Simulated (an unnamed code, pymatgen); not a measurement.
# From a powder pattern to the unit cell

The list is the powder pattern of one crystalline phase, taken with Mo Kα (mean) X-rays, λ = 0.71073 Å. It contains Bi, Ru and Zn. Its calculated density is 10.94 g/cm³.

The pattern is calculated, not measured: kinematic powder X-ray diffraction, neutral independent atoms without anomalous dispersion, Lorentz-polarisation factor of an unpolarised beam without monochromator (pymatgen; isotropic B of 0.84 Å² (Bi), 1.19 Å² (Ru) and 1.24 Å² (Zn)). Listed are lines of intensity 0.1 or more between 0° and 35°, the first 20.

```tsv
2θ (°)	I
6.092	32.9
9.631	11.1
11.703	5.0
12.202	23.3
12.939	27.2
15.178	100.0
16.937	47.7
17.480	93.7
17.821	28.4
18.329	42.1
18.346	16.6
19.331	3.7
21.372	4.1
21.801	2.4
21.816	0.1
22.077	9.9
23.345	16.8
23.529	20.0
24.327	1.9
24.545	1.1
```

**Task.** Index the lines, give the cell and say what the absences tell of the space group.

The lines index on orthorhombic axes, where 1/d² = h²/a² + k²/b² + l²/c². Least squares over the listed lines gives 1/a² = 0.050216, 1/b² = 0.005590 and 1/c² = 0.082299 Å⁻².

```
2θ (°)  1/d² obs  hkl  1/d² calc
 6.092   0.02236  020    0.02236
 9.631   0.05580  110    0.05581
11.703   0.08231  001    0.08230
12.202   0.08945  040    0.08944
12.939   0.10053  130    0.10053
15.178   0.13811  111    0.13811
16.937   0.17173  041    0.17174
17.480   0.18283  131    0.18283
17.821   0.18998  150    0.18997
18.329   0.20087  200    0.20087
18.346   0.20124  060    0.20125
19.331   0.22322  220    0.22323
21.372   0.27227  151    0.27227
21.801   0.28317  201    0.28316
21.816   0.28356  061    0.28355
22.077   0.29030  240    0.29031
23.345   0.32413  170    0.32414
23.529   0.32919  002    0.32919
24.327   0.35155  022    0.35156
24.545   0.35778  080    0.35777
```

Cell: a = 4.4625 Å, b = 13.3747 Å, c = 3.4858 Å; volume 208.0 Å³. The axes may be named in another order, which changes the symbols below.

All indices obey h+k=2n, so the lattice is C-centred (C). The space group sets no further condition on zones or rows. Absences alone leave C222, Cmm2, C2mm, Cm2m and Cmmm; intensities must choose among them.

The cell's mass is ρV/1.6605 = 1371 u, which 2 × ZnBi2Ru2 (685.51 u each) matches.

The structure behind the pattern is ZnBi2Ru2 in Cmmm (no. 65):

```csv
site,atom,x,y,z
4j,Bi,0,0.3595,1/2
4i,Ru,0,0.1893,0
2a,Zn,0,0,0
```

The structure is made up (other elements in a known structure type) and was relaxed with DFT (PBE) in that symmetry; it need not be stable.

Wall times of the underlying runs (ZnBi2Ru2), all on 4 threads of Intel Xeon Platinum 8488C (Sapphire Rapids), shared host:

| program | run | level | atoms | k-mesh | cutoff | wall time |
| --- | --- | --- | --- | --- | --- | --- |
| pymatgen | X-ray powder pattern | – | – | – | – | 2 s |
| unnamed code | cell relaxation | PBE | 5 | 7×7×7 | 420 eV | 76 s |

[Logs are printed without paths, hosts, clocks, repeated set-up lines and the standing remarks that a program may print on its own settings, such as how far it seeks lower states.]

[A formula made up here can match a known compound.]
